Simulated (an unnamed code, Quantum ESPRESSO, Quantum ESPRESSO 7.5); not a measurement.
# Gate doping of 2H-WSTe, 1 layer

Wanted: induced charge and band edges of 2H-WSTe, 1 layer beside a charged plate.

Calculated with Quantum ESPRESSO 7.5; plane-wave DFT, PBE, PseudoDojo norm-conserving pseudopotentials (geometry by the unnamed code with PAW datasets; geometry under PBE).

## 1. Starting point

The cell holds 3 atoms: 1 Te, 1 W and 1 S. Cell: a = 3.365 Å, b = 3.365 Å, c = 25.714 Å, α = 90.0°, β = 90.0°, γ = 120.0°. It derives from WSTe. Vacuum lies along c.

This sheet is a model structure: its symmetry is held, and its stability is not tested here.

## 2. Geometry from the unnamed code

A relaxation in the unnamed code fixes the structure of this slab for the runs on it.

input.yaml

```yaml
crystal:
  lattice:
    - [3.365, 0.0, 0.0]
    - [-1.6825, 2.9141754837, 0.0]
    - [0.0, 0.0, 25.7136501912]
  atoms:
    - { symbol: Te, position: [0.3333333333, 0.6666666667, 0.4277883505] }
    - { symbol: W, position: [0.0, 0.0, 0.5093064826] }
    - { symbol: S, position: [0.3333333333, 0.6666666667, 0.5722116495] }
kpoints:
  mp_grid: { grid: [12, 12, 1] }
hamiltonian:
  xc: pbe
scf:
  occupations: { method: fermi_dirac, width: 0.05 }
  convergence: { dr2_threshold: 1.0e-08 }
efield:
  axis: 3
  dipole_correction: true
  ramp_position: 0.97
  ramp_width: 0.04
relax:
  f_tol: 0.01
  cell: { fix: [c, alpha, beta] }
output:
  write_potential: true
  write_density: true
  volumetric_format: npy
```

Started as:

```
> dft run input.yaml --threads 4 --pin off --max-ram 16384MiB --backend cpu --events-out ev --progress --plain --runs-dir out
```

Numbers of over 12 decimals in the logs are rounded to 6 here.

The program printed:

```text
Warning: relax.cell: scf.convergence.dr2_threshold = 1e-8 eV is looser than the 3e-10 eV advised for a relaxation that steers and ends on the stress (1e-10 eV for each atom of the cell: 3). What an SCF threshold leaves in a stress goes as its square root, and in the free energy as the threshold itself, and one threshold admits the most on a small cell: [figures from the program's tests cut] Set scf.convergence.dr2_threshold to 3e-10 eV or tighter. The threshold is an SCF's pass mark: one that does not reach it within its budget of iterations ends unconverged, or closes short of it on a stop that the run arms, and scf.convergence.dr2_threshold's page says what that costs each kind of run
Engine: dft, aarch64-unknown-linux-gnu
Pseudopotentials: kind: paw
Pseudopotential: Te, paw, valence charge 16, recommended cutoff 420 eV (normal), Te.paw
Pseudopotential: W, paw, valence charge 14, recommended cutoff 420 eV (normal), W.paw
Pseudopotential: S, paw, valence charge 6, recommended cutoff 420 eV (normal), S.paw
Functional definition: PBE
  parameter kappa = 0.804
  parameter beta = 0.066725
  exchange = pbe_x(kappa = kappa, mu = beta*pi^2/3)
  correlation = pbe_c(beta = beta)
Crystal: 3 atoms, lattice volume = 252.153 Å³
Basis set: ecut = 420 eV, 4993 PW (Γ), exchange–correlation on 48×48×360 points (8 copies of the dense FFT grid, shifted against one another)
Bands: 22, of which v1, the nominal top of the filled ones, is band 18 counted from 1 (17 counted from 0)
Symmetry: 6 space group operations
Space group: P3m1 (ITA 156), of the structure as read, at distance tolerance 6.3e-5 Å
k-points: 19 of 144 (time reversal used)
Non-local potential: Te, projectors of the file, l = 0: 2, l = 1: 2, l = 2: 2, l = 3: 2
Non-local potential: W, projectors of the file, l = 0: 3, l = 1: 2, l = 2: 2, l = 3: 1
Non-local potential: S, projectors of the file, l = 0: 2, l = 1: 2, l = 2: 2
PAW form: soft (Blöchl's): semilocal exchange-correlation on the pseudo side does not see the compensation charge
PAW one-centre angular grid: Te, 590 points (default); XC on 64 Gauss nodes
PAW one-centre angular grid: W, 590 points (default); XC on 64 Gauss nodes
PAW one-centre angular grid: S, 110 points (default); XC on 64 Gauss nodes
Initial density: superposition of atomic densities (neutral atoms: chi_scale 0, normalization atom), corrected by the library's trained network
Initial wavefunctions: pseudopotential atomic-orbital guess
Functional: x = pbe(κ = 0.804, μ = 0.219515), c = pbe(β = 0.066725)
SCF iter   1: F=—  HF=-18267.607546 eV  |F-HF|=—  |Δ(HF+E_count)|=         —  Δρ=3.15e-3  dr2=5.69e-2  ethr=1.77e-3  p=-0.077 e·Å  D=-5.55e-2 V/Å  ΔV_dip=1.43 eV  dr2_dipole=5.14e-3  V_vac-E_F(+/−)=5.46/4.03 eV  ⟨swp⟩=9.8  Hψ=2482  notcnv=0
efield: sawtooth ramp at fractional position 0.9700 (set: `efield.ramp_position`, or a place that a band, a saddle search or an elastic batch's reference lends), width 0.0400; the density the first Hamiltonian is built on has a dipole p = -0.077 e·Å; the dipole correction subtracts the counter field D = -5.55e-2 V/Å, which shifts the + side's vacuum level by +1.43 eV against the − side's; the planar-averaged density in the ramp window peaks in size at 3.6e-6 e/Å³
preconditioner: auto → none  [insulator: Δε(μ)=1.219 eV  Ē_g=7.304 eV  σ=0.050 eV  W_gap=1.00  n_scr=16 (ndim 8)  ℏωp=9.9 eV  f_vac=0.705  D(μ)=0.00/eV (n_scr^D=0)  ε∞_Penn≈2.8]
SCF iter   2: F=—  HF=-18267.718477 eV  |F-HF|=—  |Δ(HF+E_count)|=   1.11e-1  Δρ=6.23e-3  dr2=1.36e0  ethr=1.58e-4  p=-0.018 e·Å  D=-1.26e-2 V/Å  ΔV_dip=0.32 eV  dr2_dipole=3.03e-1  V_vac-E_F(+/−)=4.79/4.47 eV  ⟨swp⟩=4.4  Hψ=1117  notcnv=0
SCF iter   3: F=—  HF=-18267.610850 eV  |F-HF|=—  |Δ(HF+E_count)|=   1.08e-1  Δρ=1.74e-3  dr2=6.02e-2  ethr=1.58e-4  p=-0.094 e·Å  D=-6.77e-2 V/Å  ΔV_dip=1.74 eV  dr2_dipole=1.30e-2  V_vac-E_F(+/−)=5.44/3.70 eV  ⟨swp⟩=5.0  Hψ=1024  notcnv=0
SCF iter   4: F=—  HF=-18267.607306 eV  |F-HF|=—  |Δ(HF+E_count)|=   3.54e-3  Δρ=7.63e-4  dr2=2.08e-3  ethr=1.58e-4  p=-0.082 e·Å  D=-5.89e-2 V/Å  ΔV_dip=1.51 eV  dr2_dipole=1.50e-4  V_vac-E_F(+/−)=5.36/3.85 eV  ⟨swp⟩=1.8  Hψ=608  notcnv=0
SCF iter   5: F=—  HF=-18267.608289 eV  |F-HF|=—  |Δ(HF+E_count)|=   9.83e-4  Δρ=6.69e-4  dr2=4.34e-3  ethr=5.78e-6  p=-0.080 e·Å  D=-5.72e-2 V/Å  ΔV_dip=1.47 eV  dr2_dipole=8.06e-5  V_vac-E_F(+/−)=5.27/3.80 eV  ⟨swp⟩=2.1  Hψ=556  notcnv=0
SCF iter   6: F=—  HF=-18267.607885 eV  |F-HF|=—  |Δ(HF+E_count)|=   4.03e-4  Δρ=1.38e-4  dr2=2.81e-5  ethr=5.78e-6  p=-0.082 e·Å  D=-5.88e-2 V/Å  ΔV_dip=1.51 eV  dr2_dipole=7.05e-7  V_vac-E_F(+/−)=5.31/3.80 eV  ⟨swp⟩=2.0  Hψ=541  notcnv=0
SCF iter   7: F=—  HF=-18267.607925 eV  |F-HF|=—  |Δ(HF+E_count)|=   3.95e-5  Δρ=2.56e-5  dr2=3.73e-6  ethr=7.81e-8  p=-0.082 e·Å  D=-5.87e-2 V/Å  ΔV_dip=1.51 eV  dr2_dipole=2.44e-7  V_vac-E_F(+/−)=5.31/3.80 eV  ⟨swp⟩=3.3  Hψ=924  notcnv=0
SCF iter   8: F=—  HF=-18267.607864 eV  |F-HF|=—  |Δ(HF+E_count)|=   6.12e-5  Δρ=7.62e-6  dr2=2.55e-7  ethr=1.04e-8  p=-0.082 e·Å  D=-5.87e-2 V/Å  ΔV_dip=1.51 eV  dr2_dipole=2.60e-8  V_vac-E_F(+/−)=5.31/3.80 eV  ⟨swp⟩=2.1  Hψ=527  notcnv=0
SCF iter   9: F=—  HF=-18267.607864 eV  |F-HF|=—  |Δ(HF+E_count)|=   9.88e-8  Δρ=2.14e-6  dr2=1.16e-8  ethr=7.10e-10  p=-0.082 e·Å  D=-5.86e-2 V/Å  ΔV_dip=1.51 eV  dr2_dipole=6.03e-10  V_vac-E_F(+/−)=5.31/3.80 eV  ⟨swp⟩=2.0  Hψ=656  notcnv=0
SCF iter  10: F=-18267.607864 eV  HF=-18267.607864 eV  |F-HF|=1.12e-8  |Δ(HF+E_count)|=   2.25e-8  Δρ=5.95e-7  dr2=6.47e-10  ethr=2.78e-11  p=-0.082 e·Å  D=-5.86e-2 V/Å  ΔV_dip=1.51 eV  dr2_dipole=3.93e-11  V_vac-E_F(+/−)=5.31/3.81 eV  ⟨swp⟩=10.6  Hψ=3033  notcnv=0
SCF 1 converged in 10 iterations: F = -18267.607864 eV  dr2 = 6.47e-10
  greatest PAW one-centre occupation: 1.000 electrons in one spin orbital (limit 2), on the W atom at site 1 (counted from 0), in its partial waves of l = 0
relax step   1: F+E_penalty+E_count = -18267.60786370 eV  Δ(F+E_penalty+E_count) = +0.000e0 eV  max|allowed force component| = 2.041e0 eV/Å  Δτ_max = 0.0000 Å  P = -2.691 GPa  Ω = 252.153 Å³  fix = [c, alpha, beta]  reactions: c -4.786 GPa  (10 SCF iters, accepted)
Crystal: 3 atoms, lattice volume = 250.295 Å³
Basis set: ecut = 420 eV, 4969 PW (Γ), exchange–correlation on 48×48×360 points (8 copies of the dense FFT grid, shifted against one another)
Initial density: handed on by an earlier stage of this run
Initial wavefunctions: those handed on with the density
iter 1 solved again at ethr=6.87e-4 eV; its pass at ethr=3.10e-3 eV (dr2=2.47e-1 eV) is discarded
[...]
SCF iter   8: F=—  HF=-18267.957538 eV  |F-HF|=—  |Δ(HF+E_count)|=   9.72e-8  Δρ=4.20e-6  dr2=1.98e-8  ethr=8.63e-10  p=-0.077 e·Å  D=-5.52e-2 V/Å  ΔV_dip=1.42 eV  dr2_dipole=1.90e-11  V_vac-E_F(+/−)=5.10/3.68 eV  ⟨swp⟩=2.4  Hψ=613  notcnv=0
SCF iter   9: F=-18267.957538 eV  HF=-18267.957538 eV  |F-HF|=3.09e-10  |Δ(HF+E_count)|=  9.90e-10  Δρ=1.05e-6  dr2=1.11e-9  ethr=2.78e-11  p=-0.077 e·Å  D=-5.52e-2 V/Å  ΔV_dip=1.42 eV  dr2_dipole=2.21e-11  V_vac-E_F(+/−)=5.10/3.68 eV  ⟨swp⟩=10.6  Hψ=3035  notcnv=0
SCF 3 converged in 9 iterations: F = -18267.957538 eV  dr2 = 1.11e-9
relax step   3: F+E_penalty+E_count = -18267.95753772 eV  Δ(F+E_penalty+E_count) = -2.001e-2 eV  max|allowed force component| = 1.566e-1 eV/Å  Δτ_max = 0.0330 Å  P = -0.244 GPa  Ω = 253.682 Å³  energy of the carried Pulay correction = -7.194e-5 eV  fix = [c, alpha, beta]  reactions: c -0.268 GPa  (9 SCF iters, accepted)
[...]
relax step   4: F+E_penalty+E_count = -18267.95918015 eV  Δ(F+E_penalty+E_count) = -1.642e-3 eV  max|allowed force component| = 1.330e-2 eV/Å  Δτ_max = 0.0049 Å  P = -0.015 GPa  Ω = 252.420 Å³  energy of the carried Pulay correction = -1.258e-5 eV  fix = [c, alpha, beta]  reactions: c -0.025 GPa  (7 SCF iters, accepted)
[...]
relax step   5: F+E_penalty+E_count = -18267.95918927 eV  Δ(F+E_penalty+E_count) = -9.121e-6 eV  max|allowed force component| = 9.225e-4 eV/Å  Δτ_max = 0.0007 Å  P = -0.000 GPa  Ω = 252.404 Å³  energy of the carried Pulay correction = -1.183e-5 eV  fix = [c, alpha, beta]  reactions: c -0.003 GPa  (6 SCF iters, accepted)
Initial wavefunctions: pseudopotential atomic-orbital guess (no wavefunctions were taken with the density)
iter 1 solved again at ethr=4.46e-7 eV; its pass at ethr=3.10e-3 eV (dr2=1.60e-4 eV) is discarded
SCF iter   1: F=—  HF=-18267.959241 eV  |F-HF|=—  |Δ(HF+E_count)|=         —  Δρ=1.60e-6  dr2=3.25e-9  ethr=4.46e-7  p=-0.077 e·Å  D=-5.50e-2 V/Å  ΔV_dip=1.41 eV  dr2_dipole=1.91e-11  V_vac-E_F(+/−)=5.09/3.68 eV  ⟨swp⟩=4.2  Hψ=3965  notcnv=0
efield: sawtooth ramp at fractional position 0.9700 (set: `efield.ramp_position`, or a place that a band, a saddle search or an elastic batch's reference lends), width 0.0400; the density the first Hamiltonian is built on has a dipole p = -0.077 e·Å; the dipole correction subtracts the counter field D = -5.50e-2 V/Å, which shifts the + side's vacuum level by +1.41 eV against the − side's; the planar-averaged density in the ramp window peaks in size at 3.8e-6 e/Å³
eigensolver tolerance schedule: the retry pair's looser diagonalisation over-reported the residual by 49311.59 of it (diagonalisation noise at an unbounded share of the residual, at the tolerance the schedule requests for it); recorded, not acted on — ethr = c·dr2/N_el stays at c = 1.0e-1
preconditioner: auto → none  [insulator: Δε(μ)=1.215 eV  Ē_g=7.816 eV  σ=0.050 eV  W_gap=1.00  n_scr=16 (ndim 8)  ℏωp=9.9 eV  f_vac=0.718  D(μ)=0.00/eV (n_scr^D=0)  ε∞_Penn≈2.6]
SCF iter   2: F=—  HF=-18267.959203 eV  |F-HF|=—  |Δ(HF+E_count)|=   3.80e-5  Δρ=1.27e-6  dr2=7.43e-9  ethr=9.04e-12  p=-0.077 e·Å  D=-5.50e-2 V/Å  ΔV_dip=1.41 eV  dr2_dipole=7.01e-10  V_vac-E_F(+/−)=5.09/3.68 eV  ⟨swp⟩=17.5  Hψ=4109  notcnv=0
SCF iter   3: F=—  HF=-18267.959203 eV  |F-HF|=—  |Δ(HF+E_count)|=  2.69e-10  Δρ=9.57e-7  dr2=1.41e-8  ethr=9.04e-12  p=-0.077 e·Å  D=-5.50e-2 V/Å  ΔV_dip=1.41 eV  dr2_dipole=2.43e-9  V_vac-E_F(+/−)=5.09/3.68 eV  ⟨swp⟩=2.2  Hψ=624  notcnv=0
SCF iter   4: F=-18267.959203 eV  HF=-18267.959203 eV  |F-HF|=3.42e-10  |Δ(HF+E_count)|=   1.28e-9  Δρ=5.88e-7  dr2=6.79e-10  ethr=9.04e-12  p=-0.077 e·Å  D=-5.50e-2 V/Å  ΔV_dip=1.41 eV  dr2_dipole=3.76e-14  V_vac-E_F(+/−)=5.09/3.68 eV  ⟨swp⟩=8.0  Hψ=2703  notcnv=0
SCF 6 converged in 4 iterations: F = -18267.959203 eV  dr2 = 6.79e-10
relax step   6: F+E_penalty+E_count = -18267.95920279 eV  Δ(F+E_penalty+E_count) = -1.352e-5 eV  max|allowed force component| = 9.294e-4 eV/Å  Δτ_max = 0.0000 Å  P = +0.000 GPa  Ω = 252.404 Å³  fix = [c, alpha, beta]  reactions: c -0.002 GPa  stress off target by 1.24e-3 GPa on what of the cell is left free  SCF on the basis re-selected at this cell (its energy is not comparable with the rows above)  (4 SCF iters)
basis re-selected at this cell: Δ(F+E_penalty+E_count) = -1.352e-5 eV, ΔP = +0.001 GPa vs the last step (what re-selecting the basis moved, of the pressure what is left beyond the Pulay correction that the steps carried, after the strain that the cell walked since its last selection, with what the two solves' SCF thresholds leave and, on support functions, any second-order correction that the steps lacked; it is no m [...]
WARN: The input density's exchange-correlation potential varies sharply where the density is thin. Do not read a vacuum level from v_tot or v_xc, or from such a field of the output density. On a cell that repeats whose density bears no net charge and no dipole along the vacuum's axis use v_es (v_loc + v_h of the components); under efield.dipole_correction with no amplitude use v_es + v_field, which holds any external [...]
SCF converged after 4 iterations
Free energy (F): -18267.959203 eV
Harris-Foulkes:  -18267.959203 eV  (|F-HF|=3.42e-10)
Internal energy: -18267.959202 eV  (E = F + TS)
E sigma→0 (E₀):  -18267.959203 eV
Entropy (-TS):   -0.000000 eV (-0.000 meV/atom)
Fermi energy:    0.015854 eV
Dipole field:    D = -0.055024 V/Å  (p = -0.076751 e·Å, saw-weighted, corrected)
Work function:   Φ+ = 5.0922 eV   Φ− = 3.6773 eV
Levels:          The Fermi level and band energies are counted from a zero that moves with the ramp; work functions are not
--- Per-component energies (eV) ---
  E_band       = -860.755244
  E_kinetic    = 738.272129
  E_local      = -36001.511661  (includes V_loc(G=0)·N_el)
  E_nonlocal   = -280.581806
  E_hartree    = 17812.327055
  E_xc         = -488.390633
  E_vxc        = -430.501262  (∫ρ·V_xc dr)
  E_paw        = -13825.687027  (= ΣΔE_a)
  E_vpaw       = -510.845938  (= ΣTr[D̂ρ^β])
  E_aug_tail   = -0.000239  (compensation charges beyond the density's cutoff)
  E_efield     = 0.002112  (sawtooth field / dipole correction)
  E_vefield    = -0.237863  (∫n·V_field dr)
  E_ewald      = 13777.610869
  E_smearing   = -0.000000  (= −TS)
  E_closure    = -0.000000  (closes the sum)
  Σ components = -18267.959203   (vs F -18267.959203, Δ=0.00e0)
--- Forces (eV/Å), atoms counted from 1 ---
  atom   1  Te    -0.00000000     0.00000000     0.00092947
  atom   2  W      0.00000000    -0.00000000    -0.00016228
  atom   3  S      0.00000000     0.00000000    -0.00076711
  max |Σ_I F_I| component: 8.18e-8 eV/Å
--- Stress (GPa, compression-positive) ---
        0.001241       0.000000       0.000000
        0.000000       0.001241      -0.000000
        0.000000      -0.000000      -0.001859
  P = ⅓ Tr σ = 0.0002 GPa (0.002 kbar)
--- Band table (eV; the first three rows and the last of 19) ---
  k-point 0: bands = [... 14 lower, -3.3069, -1.5741, -1.5741, -0.5834, 2.0197, 2.0197, 2.9623, 2.9736]
  k-point 1: bands = [... 14 lower, -3.1819, -1.7733, -1.6721, -0.6318, 1.9024, 2.0914, 2.3548, 2.8694]
  k-point 2: bands = [... 14 lower, -3.2932, -2.2401, -1.8302, -0.8900, 1.3685, 1.9863, 1.9986, 2.8959]
  k-point 18: bands = [... 14 lower, -4.3001, -4.0710, -2.8115, -0.9128, 0.6314, 1.7963, 2.6399, 4.0561]
--- Relaxed structure (5 steps of the walk, 5 accepted, 1 SCFs on fresh bases) ---
  F+E_penalty+E_count = -18267.95920279 eV   max|allowed force component| = 9.294e-4 eV/Å   (the final SCF, on the basis selected at the relaxed cell)
  cell:  # Å, volume = 252.4040 Å³
    - [3.366673, 0, 0]
    - [-1.683336, 2.915624, 0]
    - [0, 0, 25.7136501912]
  atoms:
    - { symbol: Te, position: [0.333333, 0.666667, 0.434353] }
    - { symbol: W, position: [-3.482991812833071e-19, -3.700743415524895e-17, 0.508691] }
    - { symbol: S, position: [0.333333, 0.666667, 0.566263] }
```

Run time: 15 s. Hardware: 4 threads of Arm Neoverse V1, shared host; peak memory 0.57 GiB.

Step by step:

```
step  energy less that of the first step (eV)  largest force component (eV/Å)  pressure (GPa)  volume (Å³)
   1                                   0.0000                          2.0414           -2.69       252.15
   2                                  -0.3297                          0.8062            0.66       250.29
   3                                  -0.3497                          0.1566           -0.24       253.68
   4                                  -0.3513                          0.0133           -0.01       252.42
   5                                  -0.3513                          0.0009            0.00       252.40
  6*                                  -0.3513                          0.0009            0.00       252.40
```

Relaxation steps marked * repeat the geometry before them on a plane-wave basis chosen anew for their cell, so energy and pressure can jump there.

Forces are held to the 6 operations that the run works with; a distortion that breaks them can't arise in this run.

```
cell as run  before  after  change
      a (Å)   3.365  3.367  +0.0 %
      b (Å)   3.365  3.367  +0.0 %
```

The atoms that moved most (Å, along periodic axes as changes of fractional coordinates times the final cell, across vacuum about the mean position):

```
atom     dx     dy      dz  length
 Te1  0.000  0.000   0.169   0.169
  S3  0.000  0.000  -0.153   0.153
  W2  0.000  0.000  -0.016   0.016
```

The relaxed structure:

```cif
data_structure
_symmetry_space_group_name_H-M 'P 1'
_symmetry_Int_Tables_number 1
_cell_length_a 3.3667
_cell_length_b 3.3667
_cell_length_c 25.7137
_cell_angle_alpha 90.000
_cell_angle_beta 90.000
_cell_angle_gamma 120.000
_cell_volume 252.40
loop_
_atom_site_label
_atom_site_type_symbol
_atom_site_fract_x
_atom_site_fract_y
_atom_site_fract_z
_atom_site_occupancy
Te1 Te 0.33333 0.66667 0.43435 1
W2 W 0.00000 0.00000 0.50869 1
S3 S 0.33333 0.66667 0.56626 1
```

Read from the output:

* free energy: -18267.9592 eV
* Fermi energy: 0.01585 eV
* gap by band count: 1.215 eV
* symmetry operations: 6
* dipole along the normal: -0.07675 e·Å
* vacuum level at the upper face over a Fermi level inside the gap: 5.092 eV
* vacuum level at the lower face over a Fermi level inside the gap: 3.677 eV

(Continued in part 2 of 8.)

[Logs are printed without paths, hosts, clocks, repeated set-up lines and the standing remarks that a program may print on its own settings, such as how far it seeks lower states.]

[Hosts, paths, dates, database ids (printed as entryN), source tags and the programs' standing remarks are cut or masked in the printed files.]

[Maps of the electrostatic potential energy from the unnamed code leave out the sawtooth potential of an applied field or a dipole correction, so their vacuum need not be flat; planar profiles and work functions include it.]
